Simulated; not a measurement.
Consider YAlB in the AlB2 type, space group P-6m2.

Symmetry: P-6m2, No. 187, hexagonal system. The conventional cell has a = 3.776 Å, b = 3.776 Å, c = 4.074 Å, α = 90.00°, β = 90.00°, γ = 120.00°. Nearest to Y lie 6 B at 2.98 Å and 6 Al at 2.98 Å. B has 3 Al at 2.18 Å and 6 Y at 2.98 Å nearest. Nearest to Al lie 3 B at 2.18 Å and 6 Y at 2.98 Å. Farther neighbours are not listed.

```
Y B Al
1.0
     3.77594    0.00000    0.00000
    -1.88797    3.27006    0.00000
     0.00000    0.00000    4.07386
Y B Al
1 1 1
Direct
  0.00000 0.00000 0.00000
  0.33333 0.66667 0.50000
  0.66667 0.33333 0.50000
```

Level of theory: DFT PBE, scalar-relativistic, plane waves, PAW; PAW set soft_1. Run with cutoff 420 eV, 6×6×6 k-mesh, Methfessel-Paxton occupations, smearing width 0.2 eV, 18×18×12 scattering mesh, 3×3×2 q-mesh, PAW set soft 1. The resistivity is not converged: the component that moves most changes by 17 % between the two finest meshes at 300 K. The structure is a hand-built model.

Phonon-limited, linearised Boltzmann equation on a 18x18x12 mesh.

The structure was built from a prototype and need not be the compound's stable phase.

Question: What does the calculation give for the resistivity against temperature?

Above the Debye range the phonon population grows as T, and so does the scattering: the resistivity is close to linear in T. The resistivity is 22.9 μΩ cm at 300 K (along x), going as T^1.2 above 200 K; 30.5 μΩ cm at 300 K (along z), going as T^1.1 above 200 K.

Table of resistivity by temperature; values in μΩ cm:

```csv
temperature (K),along x,along z
20,0.00716,0.00814
50,0.67,0.820
77,2.36,3.00
100,4.24,5.53
150,8.82,11.8
200,13.6,18.1
300,22.9,30.5
400,32.0,42.5
600,49.9,66.1
800,67.5,89.8
```

Measured cost: 3 min on 4 threads of Intel Xeon at 2.80GHz (Skylake/Cascade Lake), shared host (DFPT phonons and electron-phonon coupling, PBE, YAlB, 3 atoms, k-mesh 6×6×6, cutoff 420 eV, q-mesh 3×3×2, dense mesh 18×18×12).

[Logs are printed without paths, hosts, clocks, repeated set-up lines and the standing remarks that a program may print on its own settings, such as how far it seeks lower states.]

[Hosts, paths, dates, database ids (printed as entryN), source tags and the programs' standing remarks are cut or masked in the printed files.]
